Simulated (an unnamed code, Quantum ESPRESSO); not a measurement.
**Mode couplings of MoW in the B2 ordering in a second program**

What λ does ph.x give for MoW in the B2 ordering, and how does it hang on the broadening?

Program: the unnamed code and Quantum ESPRESSO 7.5. Level of theory: DFT PBE, scalar-relativistic, plane waves, PAW, in the first sound run; inputs show where later runs differ. Results are calculated unless marked as measured.

The structure was built from a prototype and need not be the compound's stable phase.

## Step 1: The structure

It takes space group Pm-3m (No. 221, cubic). Conventional cell: a = 3.155 Å, b = 3.155 Å, c = 3.155 Å, α = 90.00°, β = 90.00°, γ = 90.00°. Nearest to Mo lie 8 W at 2.73 Å. Nearest to W lie 8 Mo at 2.73 Å. Farther neighbours are not listed.

## Step 2: Relaxing cell and atoms

Lattice constant and positions set the bands and the force constants, so the cell is relaxed first.

Contents of input.yaml:

```yaml
crystal:
  lattice:
    - [3.15501, 0.0, 0.0]
    - [0.0, 3.15501, 0.0]
    - [0.0, 0.0, 3.15501]
  atoms:
    - { symbol: Mo, position: [0.0, 0.0, 0.0] }
    - { symbol: W, position: [0.5, 0.5, 0.5] }
kpoints:
  mp_grid: { grid: [10, 10, 10] }
hamiltonian:
  xc: pbe
scf:
  occupations: { method: gaussian, width: 0.1 }
output:
  forces: true
  stress: true
  eigenvalues: true
relax:
  adjacent_minimum: "off"
  f_tol: 0.005
  max_steps: 80
  cell: { stress_tol: 0.05 }
```

On the command line:

```bash
$ dft run input.yaml --threads 4 --pin off --max-ram 8192MiB --backend cpu --events-out ev --progress --plain --runs-dir out
```

Numbers of over 12 decimals in the logs are rounded to 6 here.

What it wrote:

```text
[the first part of the log is left out]
  E_hartree    = 479.819857
  E_xc         = -450.245234
  E_vxc        = -467.572915  (∫ρ·V_xc dr)
  E_paw        = -11763.460582  (= ΣΔE_a)
  E_vpaw       = -268.494635  (= ΣTr[D̂ρ^β])
  E_aug_tail   = -0.000021  (compensation charges beyond the density's cutoff)
  E_ewald      = -3237.671841
  E_smearing   = -0.004882  (= −TS)
  E_closure    = 0.000000  (closes the sum)
  Σ components = -15340.865724   (vs F -15340.865724, Δ=0.00e0)
--- Forces (eV/Å), atoms counted from 1 ---
  atom   1  Mo     0.00000000     0.00000000    -0.00000000
  atom   2  W      0.00000000    -0.00000000    -0.00000000
  max |Σ_I F_I| component: 6.18e-30 eV/Å
--- Stress (GPa, compression-positive) ---
       -0.009235       0.000000      -0.000000
        0.000000      -0.009235      -0.000000
       -0.000000      -0.000000      -0.009235
  P = ⅓ Tr σ = -0.0092 GPa (-0.092 kbar)
--- Band table (eV; the first three rows and the last of 56) ---
  k-point 0: bands = ["-52.6016", "-39.4765", "-16.8003", "-16.8003", "-16.8003", "-13.4004", "-13.4004", "-13.4004", "13.0942", "15.9951", "15.9951", "20.2351", "20.2351", "20.2351", "23.4291", "23.4291", "25.9950", "25.9950"]
  k-point 1: bands = ["-52.6007", "-39.4751", "-16.8161", "-16.7939", "-16.7939", "-13.4320", "-13.4053", "-13.4053", "13.3220", "16.1154", "16.1833", "20.2170", "20.2170", "20.3373", "23.1087", "23.5406", "25.2475", "25.2475"]
  k-point 2: bands = ["-52.5983", "-39.4713", "-16.8572", "-16.7773", "-16.7773", "-13.5142", "-13.4182", "-13.4182", "13.9711", "16.4737", "16.6831", "20.1976", "20.1976", "20.6397", "22.2699", "23.8474", "23.9295", "23.9295"]
  k-point 55: bands = ["-52.5749", "-39.4218", "-16.9302", "-16.9302", "-16.9302", "-13.6760", "-13.6760", "-13.6760", "18.6917", "18.6917", "18.6917", "18.8434", "18.8434", "18.8434", "23.9111", "23.9111", "24.7575", "24.7575"]
--- Relaxed structure (4 steps of the walk, 3 accepted, 1 SCFs on fresh bases) ---
  F+E_penalty+E_count = -15340.86572437 eV   max|allowed force component| = 3.221e-30 eV/Å   (the final SCF, on the basis selected at the relaxed cell)
  cell:  # Å, volume = 31.9268 Å³
    - [3.172378, 0, 0]
    - [0, 3.172378, 0.0]
    - [0, 0.0, 3.172378]
  atoms:
    - { symbol: Mo, position: [0, 0, 0] }
    - { symbol: W, position: [0.5, 0.5, 0.5] }
```

Wall time 3.2 s (4 threads of Arm Neoverse V1, shared host); peak memory 0.41 GiB.

Relaxation path:

```csv
step,energy less that of the first step (eV),largest force component (eV/Å),pressure (GPa),volume (Å³)
1,0.0000,0.0000,4.79,31.41
2,0.0371,0.0000,-10.43,33.23
3,-0.0074,0.0000,-0.29,31.96
4,-0.0075,0.0000,-0.01,31.93
5,-0.0077,0.0000,-0.01,31.93
```

The log counts 1 steps on a newly chosen plane-wave basis, not all of them marked here; energy and pressure can jump at such steps. Relaxation step 2 was tried and not accepted.

```csv
"conventional cell, symmetrised",before,after,change
a (Å),3.155,3.172,+0.6 %
b (Å),3.155,3.172,+0.6 %
c (Å),3.155,3.172,+0.6 %
volume (Å³/atom),15.70,15.96,+1.7 %
```

Final coordinates:

```xyz
2
Lattice="3.1724 0.0000 0.0000 0.0000 3.1724 0.0000 0.0000 0.0000 3.1724" Properties=species:S:1:pos:R:3 pbc="T T T"
Mo    0.0000    0.0000    0.0000
W     1.5862    1.5862    1.5862
```

Numbers from this step:

```yaml
pressure: -0.009235 GPa
volume_per_atom: 15.96 Å³
metallic_on_mesh: yes
gap_on_the_k_mesh: 0 eV
```

The largest force is now zero by symmetry and the largest stress component 0.0092 GPa.

## Step 3: Ground state with pw.x

ph.x needs a tightly converged ground state on the same k mesh; the cell is that of the step before.

This step: DFT PBE, scalar-relativistic, plane waves, GBRV ultrasoft pseudopotentials (Quantum ESPRESSO 7.5).

Contents of pw.in:

```
 &control
    calculation='scf',
    prefix='x',
    outdir='./tmp',
    pseudo_dir='./pseudo',
    tprnfor=.true.,
    tstress=.true.,
 /
 &system
    ibrav=1,
    celldm(1)=5.99492599,
    nat=2,
    ntyp=2,
    ecutwfc=45.0,
    ecutrho=360.0,
    occupations='smearing',
    smearing='fd',
    degauss=0.00734986,
    nbnd=24,
 /
 &electrons
    conv_thr=1.0d-11,
    mixing_beta=0.5,
 /
ATOMIC_SPECIES
 Mo     95.9500  Mo.upf
 W     183.8400  W.upf
ATOMIC_POSITIONS crystal
 Mo     0.000000000   0.000000000   0.000000000
 W      0.500000000   0.500000000   0.500000000
K_POINTS automatic
 6 6 6 0 0 0
```

On the command line:

```bash
$ OMP_NUM_THREADS=1 mpirun -n 4 pw.x -nk 4 -in pw.in > pw.x.log
```

What it wrote:

```text
Program PWSCF v.7.5

     This program is part of the open-source Quantum ESPRESSO suite
     for quantum simulation of materials; please cite
         "P. Giannozzi et al., J. Phys.:Condens. Matter 21 395502 (2009);
         "P. Giannozzi et al., J. Phys.:Condens. Matter 29 465901 (2017);
         "P. Giannozzi et al., J. Chem. Phys. 152 154105 (2020);
     in publications or presentations arising from this work. More details at

     G-vector sticks info
     --------------------
     sticks:   dense  smooth     PW     G-vecs:    dense   smooth      PW
     Sum        1033     509    169                24837     8733    1575

     Using Slab Decomposition

     bravais-lattice index     =            1
     lattice parameter (alat)  =       5.9949  a.u.
     unit-cell volume          =     215.4525 (a.u.)^3
     number of atoms/cell      =            2
     number of atomic types    =            2
     number of electrons       =        28.00
     number of Kohn-Sham states=           24
     kinetic-energy cutoff     =      45.0000  Ry
     charge density cutoff     =     360.0000  Ry
     scf convergence threshold =      1.0E-11
     mixing beta               =       0.5000
     number of iterations used =            8  plain     mixing
     Exchange-correlation= SLA  PW   PBE  PBE
                           (   1   4   3   4   0   0   0)

     celldm(1)=   5.994926  celldm(2)=   0.000000  celldm(3)=   0.000000
     celldm(4)=   0.000000  celldm(5)=   0.000000  celldm(6)=   0.000000

     crystal axes: (cart. coord. in units of alat)
               a(1) = (   1.000000   0.000000   0.000000 )
               a(2) = (   0.000000   1.000000   0.000000 )
               a(3) = (   0.000000   0.000000   1.000000 )

     reciprocal axes: (cart. coord. in units 2 pi/alat)
               b(1) = (  1.000000  0.000000  0.000000 )
               b(2) = (  0.000000  1.000000  0.000000 )
               b(3) = (  0.000000  0.000000  1.000000 )

     PseudoPot. # 1 for Mo read from file:
     ./pseudo/Mo.upf
     Pseudo is Ultrasoft + core correction, Zval = 14.0
     Using radial grid of  889 points,  6 beta functions with:
                l(1) =   0
                l(2) =   0
                l(3) =   1
                l(4) =   1
                l(5) =   2
                l(6) =   2
     Q(r) pseudized with  6 coefficients,  rinner =    1.000   1.000   1.000
                                                       1.000   1.000

     PseudoPot. # 2 for W  read from file:
     ./pseudo/W.upf
     Pseudo is Ultrasoft + core correction, Zval = 14.0
     Using radial grid of  923 points,  8 beta functions with:
                l(1) =   0
                l(2) =   0
                l(3) =   0
                l(4) =   1
                l(5) =   1
                l(6) =   2
                l(7) =   2
                l(8) =   3
     Q(r) pseudized with  6 coefficients,  rinner =    1.350   1.350   1.350
                                                       1.350   1.350   1.350
                                                       1.350

     atomic species   valence    mass     pseudopotential
     Mo               14.00    95.95000     Mo( 1.00)
     W                14.00   183.84000     W ( 1.00)

     48 Sym. Ops., with inversion, found

   Cartesian axes

     site n.     atom                  positions (alat units)
         1        Mo     tau(   1) = (   0.0000000   0.0000000   0.0000000  )
         2        W      tau(   2) = (   0.5000000   0.5000000   0.5000000  )

     number of k points=    20  Fermi-Dirac smearing, width (Ry)=  0.0073
                       cart. coord. in units 2pi/alat
        k(    1) = (   0.0000000   0.0000000   0.0000000), wk =   0.0092593
        k(    2) = (   0.0000000   0.0000000   0.1666667), wk =   0.0555556
        k(    3) = (   0.0000000   0.0000000   0.3333333), wk =   0.0555556
        k(    4) = (   0.0000000   0.0000000  -0.5000000), wk =   0.0277778
        k(    5) = (   0.0000000   0.1666667   0.1666667), wk =   0.1111111
        k(    6) = (   0.0000000   0.1666667   0.3333333), wk =   0.2222222
        k(    7) = (   0.0000000   0.1666667  -0.5000000), wk =   0.1111111
        k(    8) = (   0.0000000   0.3333333   0.3333333), wk =   0.1111111
        k(    9) = (   0.0000000   0.3333333  -0.5000000), wk =   0.1111111
        k(   10) = (   0.0000000  -0.5000000  -0.5000000), wk =   0.0277778
        k(   11) = (   0.1666667   0.1666667   0.1666667), wk =   0.0740741
        k(   12) = (   0.1666667   0.1666667   0.3333333), wk =   0.2222222
        k(   13) = (   0.1666667   0.1666667  -0.5000000), wk =   0.1111111
        k(   14) = (   0.1666667   0.3333333   0.3333333), wk =   0.2222222
        k(   15) = (   0.1666667   0.3333333  -0.5000000), wk =   0.2222222
        k(   16) = (   0.1666667  -0.5000000  -0.5000000), wk =   0.0555556
        k(   17) = (   0.3333333   0.3333333   0.3333333), wk =   0.0740741
        k(   18) = (   0.3333333   0.3333333  -0.5000000), wk =   0.1111111
        k(   19) = (   0.3333333  -0.5000000  -0.5000000), wk =   0.0555556
        k(   20) = (  -0.5000000  -0.5000000  -0.5000000), wk =   0.0092593

     Dense  grid:    24837 G-vectors     FFT dimensions: (  40,  40,  40)

     Smooth grid:     8733 G-vectors     FFT dimensions: (  25,  25,  25)

     Initial potential from superposition of free atoms

     starting charge      27.8986, renormalised to      28.0000

     negative rho (up, down):  6.377E-02 0.000E+00
     Starting wfcs are   26 randomized atomic wfcs

     Self-consistent Calculation

     iteration #  1     ecut=    45.00 Ry     beta= 0.50
     Davidson diagonalization with overlap
     ethr =  1.00E-02,  avg # of iterations =  4.6

     Threshold (ethr) on eigenvalues was too large:
     Diagonalizing with lowered threshold

     Davidson diagonalization with overlap
     ethr =  4.99E-04,  avg # of iterations =  1.7

     negative rho (up, down):  6.530E-02 0.000E+00

     total energy              =    -298.44966449 Ry
     estimated scf accuracy    <       0.14170830 Ry

     iteration #  2     ecut=    45.00 Ry     beta= 0.50
     Davidson diagonalization with overlap
     ethr =  5.06E-04,  avg # of iterations =  2.2

     negative rho (up, down):  6.631E-02 0.000E+00

     total energy              =    -298.42987896 Ry
     estimated scf accuracy    <       0.28895785 Ry

     iteration #  3     ecut=    45.00 Ry     beta= 0.50
     Davidson diagonalization with overlap
     ethr =  5.06E-04,  avg # of iterations =  1.6

     negative rho (up, down):  6.751E-02 0.000E+00

     total energy              =    -298.47922645 Ry
     estimated scf accuracy    <       0.05527501 Ry

     iteration #  4     ecut=    45.00 Ry     beta= 0.50
     Davidson diagonalization with overlap
     ethr =  1.97E-04,  avg # of iterations =  1.6

     negative rho (up, down):  6.850E-02 0.000E+00

     total energy              =    -298.48514018 Ry
     estimated scf accuracy    <       0.00045424 Ry

     iteration #  5     ecut=    45.00 Ry     beta= 0.50
     Davidson diagonalization with overlap
     ethr =  1.62E-06,  avg # of iterations =  3.0

     negative rho (up, down):  6.849E-02 0.000E+00

     total energy              =    -298.48516797 Ry
     estimated scf accuracy    <       0.00003238 Ry

     iteration #  6     ecut=    45.00 Ry     beta= 0.50
     Davidson diagonalization with overlap
     ethr =  1.16E-07,  avg # of iterations =  2.0

     negative rho (up, down):  6.842E-02 0.000E+00

     total energy              =    -298.48517619 Ry
     estimated scf accuracy    <       0.00000036 Ry

     iteration #  7     ecut=    45.00 Ry     beta= 0.50
     Davidson diagonalization with overlap
     ethr =  1.27E-09,  avg # of iterations =  3.9

     negative rho (up, down):  6.838E-02 0.000E+00

     total energy              =    -298.48517632 Ry
     estimated scf accuracy    <       0.00000011 Ry

     iteration #  8     ecut=    45.00 Ry     beta= 0.50
     Davidson diagonalization with overlap
     ethr =  3.81E-10,  avg # of iterations =  1.6

     negative rho (up, down):  6.838E-02 0.000E+00

     total energy              =    -298.48517634 Ry
     estimated scf accuracy    <          3.5E-09 Ry

     iteration #  9     ecut=    45.00 Ry     beta= 0.50
     Davidson diagonalization with overlap
     ethr =  1.25E-11,  avg # of iterations =  2.1

     negative rho (up, down):  6.838E-02 0.000E+00

     total energy              =    -298.48517634 Ry
     estimated scf accuracy    <          3.7E-10 Ry

     iteration # 10     ecut=    45.00 Ry     beta= 0.50
     Davidson diagonalization with overlap
     ethr =  1.34E-12,  avg # of iterations =  3.0

     negative rho (up, down):  6.838E-02 0.000E+00

     End of self-consistent calculation

          k = 0.0000 0.0000 0.0000 (  1045 PWs)   bands (ev):

   -52.5088 -39.3344 -16.6698 -16.6698 -16.6698 -13.2557 -13.2557 -13.2557
    13.2436  16.1591  16.1591  20.4072  20.4072  20.4072  23.5977  23.5977
    26.1681  26.1681  26.1681  30.2109  30.2109  30.2109  36.2836  36.2836

          k = 0.0000 0.0000 0.1667 (  1101 PWs)   bands (ev):

   -52.5064 -39.3307 -16.7122 -16.6544 -16.6544 -13.3385 -13.2689 -13.2689
    13.8621  16.4920  16.6548  20.3702  20.3702  20.6885  22.7588  23.8947
    24.5420  24.5420  25.6166  28.6004  32.5199  32.5199  37.0538  37.3261

          k = 0.0000 0.0000 0.3333 (  1089 PWs)   bands (ev):

   -52.5018 -39.3232 -16.7926 -16.6208 -16.6208 -13.5006 -13.2951 -13.2951
    15.4438  17.4692  17.5925  20.4789  20.4789  20.9264  21.5003  22.5038
    22.5038  24.3102  24.5549  26.1737  36.4855  36.4855  37.7677  38.4235

          k = 0.0000 0.0000-0.5000 (  1108 PWs)   bands (ev):

   -52.4995 -39.3195 -16.8331 -16.6041 -16.6041 -13.5806 -13.3085 -13.3085
    16.8170  17.6318  18.9728  19.0502  20.9766  20.9766  21.2768  21.2768
    22.5186  23.0627  24.9287  25.1801  36.3084  36.5029  39.7210  39.7213

          k = 0.0000 0.1667 0.1667 (  1103 PWs)   bands (ev):

   -52.5042 -39.3267 -16.7322 -16.6778 -16.6408 -13.3774 -13.2968 -13.2769
    14.4021  16.8146  17.1098  19.7713  20.1688  21.5544  22.9041  22.9726
    23.2403  23.6429  26.3574  29.7959  31.3825  33.4845  36.8679  38.1018

          k = 0.0000 0.1667 0.3333 (  1104 PWs)   bands (ev):

   -52.4996 -39.3185 -16.8109 -16.6860 -16.6128 -13.4807 -13.3242 -13.2930
[...]
k = 0.0000 0.1667-0.5000 (  1106 PWs)   bands (ev):

[...]
k = 0.0000 0.3333 0.3333 (  1095 PWs)   bands (ev):

[...]
k = 0.0000 0.3333-0.5000 (  1090 PWs)   bands (ev):

[...]
k = 0.0000-0.5000-0.5000 (  1092 PWs)   bands (ev):

[...]
k = 0.1667 0.1667 0.1667 (  1093 PWs)   bands (ev):

[...]
k = 0.1667 0.1667 0.3333 (  1103 PWs)   bands (ev):

[...]
k = 0.1667 0.1667-0.5000 (  1090 PWs)   bands (ev):

[...]
k = 0.1667 0.3333 0.3333 (  1104 PWs)   bands (ev):

[...]
k = 0.1667 0.3333-0.5000 (  1098 PWs)   bands (ev):

[...]
k = 0.1667-0.5000-0.5000 (  1092 PWs)   bands (ev):

[...]
k = 0.3333 0.3333 0.3333 (  1088 PWs)   bands (ev):

[...]
k = 0.3333 0.3333-0.5000 (  1088 PWs)   bands (ev):

[...]
17.5505  17.8326  18.6588  18.7885  19.6560  19.6603  23.7574  24.0638
    24.1510  24.7482  29.5363  29.9130  30.9364  32.5408  34.0718  34.7778

          k = 0.3333-0.5000-0.5000 (  1096 PWs)   bands (ev):

   -52.4845 -39.2846 -16.8310 -16.8310 -16.7470 -13.4994 -13.4994 -13.4692
    17.8855  18.1769  18.3578  18.3578  20.0908  20.0908  23.9493  24.0401
    24.5181  24.8913  29.2040  30.8530  30.8530  31.7168  34.2909  34.7330

          k =-0.5000-0.5000-0.5000 (  1088 PWs)   bands (ev):

   -52.4824 -39.2797 -16.8006 -16.8006 -16.8006 -13.5312 -13.5312 -13.5312
    18.8505  18.8505  18.8505  19.0094  19.0094  19.0094  24.0716  24.0716
    24.9312  24.9312  28.3416  30.9349  32.7140  32.7140  32.7140  34.0799

     the Fermi energy is    21.6860 ev

!    total energy              =    -298.48517634 Ry
     estimated scf accuracy    <          7.5E-12 Ry
     smearing contrib. (-TS)   =      -0.00214163 Ry
     internal energy E=F+TS    =    -298.48303470 Ry

     The total energy is F=E-TS. E is the sum of the following terms:
     one-electron contribution =     -33.68131347 Ry
     hartree contribution      =      33.75078037 Ry
     xc contribution           =     -60.58801054 Ry
     ewald contribution        =    -237.96449107 Ry

     convergence has been achieved in  10 iterations

     negative rho (up, down):  6.838E-02 0.000E+00

     Forces acting on atoms (cartesian axes, Ry/au):

     atom    1 type  1   force =     0.00000000    0.00000000    0.00000000
     atom    2 type  2   force =     0.00000000    0.00000000    0.00000000

     Total force =     0.000000     Total SCF correction =     0.000000

     Computing stress (Cartesian axis) and pressure

     negative rho (up, down):  6.838E-02 0.000E+00
          total   stress  (Ry/bohr**3)                   (kbar)     P=      -17.31
  -0.00011765   0.00000000   0.00000000          -17.31        0.00        0.00
   0.00000000  -0.00011765   0.00000000            0.00      -17.31        0.00
   0.00000000   0.00000000  -0.00011765            0.00        0.00      -17.31

     Writing all to output data dir ./tmp/x.save/ :
     XML data file, charge density, pseudopotentials, collected wavefunctions

   JOB DONE.
```

This step gave:

```yaml
pressure: -1.731 GPa
```

With these potentials, mesh and smearing the cell is at -1.7 GPa, so it is not at its own rest, or the cutoff leaves a Pulay stress.

(Continued in part 2 of 7.)

[Logs are printed without paths, hosts, clocks, repeated set-up lines and the standing remarks that a program may print on its own settings, such as how far it seeks lower states.]

[Hosts, paths, dates, database ids (printed as entryN), source tags and the programs' standing remarks are cut or masked in the printed files.]
